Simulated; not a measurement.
Computed results, one entry a study.

### TaTi3Al2C2, from a guessed structure to a relaxed one

The structure is trigonal, space group P3m1 (No. 156). Conventional cell: a = 3.065 Å, b = 3.065 Å, c = 13.844 Å, α = 90.00°, β = 90.00°, γ = 120.00°. Nearest to Ta lie 3 C at 2.18 Å and 3 Al at 2.89 Å. Ti has 3 C at 2.11 Å and 3 Al at 2.87 Å and 3 Ti at 2.90 Å nearest. Ti has 3 C at 2.11 Å and 3 Al at 2.89 Å and 3 Ti at 2.90 Å nearest. Nearest to Ti lie 3 C at 2.11 Å and 3 Al at 2.89 Å. Nearest to Al lie 3 Ti at 2.87 Å and 3 Ta at 2.89 Å and 6 Al at 3.07 Å. Al has 6 Ti at 2.89 Å and 6 Al at 3.07 Å nearest. Farther neighbours are not listed.

```xyz
8
Lattice="3.0654 0.0000 0.0000 -1.5327 2.6547 0.0000 0.0000 0.0000 13.8438" Properties=species:S:1:pos:R:3 pbc="T T T"
Ta    0.0000    0.0000    5.7010
Ti    0.0000    0.0000    1.1543
Ti    1.5327    0.8849   12.6972
Ti    1.5327    0.8849    8.1207
Al    1.5327    0.8849    3.4182
Al    0.0000    0.0000   10.4102
C     0.0000    1.7698   -0.0017
C     0.0000    1.7698    6.9810
```

```yaml
method: DFT, PBE, plane-wave PAW, files of the set soft_1, scalar-relativistic, no spin, cell and ions relaxed at zero pressure; PAW set soft_1 (and 1 further level or step)
program: unnamed code
settings_of_one_run: cutoff 420 eV, 10×10×2 k-mesh, Fermi-Dirac occupations, smearing width 0.05 eV, PAW set soft 1
cost: 2 runs, 30 s in all on 4 threads of Arm Neoverse V2, shared host (the runs of this entry)
notes: Bands cross the Fermi level, so it is a metal or semimetal at this level. The electron count is odd, which forces that without spin polarisation or a larger cell. Spin-orbit coupling is left out, which can matter for elements this heavy. The runs have no spin, and magnetism wasn’t tested.
space_group_relaxed: P3m1
conventional_cell: a = 3.065, b = 3.065, c = 13.844 Å; α = 90.0°, β = 90.0°, γ = 120.0°
volume_per_atom: 14.08 Å³ (guess 14.39)
```

TaTi3Al2C2 relaxes to P3m1 with a = 3.065, b = 3.065 and c = 13.844 Å. The guessed volume was 2 % too large.

[Logs are printed without paths, hosts, clocks, repeated set-up lines and the standing remarks that a program may print on its own settings, such as how far it seeks lower states.]

[Hosts, paths, dates, database ids (printed as entryN), source tags and the programs' standing remarks are cut or masked in the printed files.]
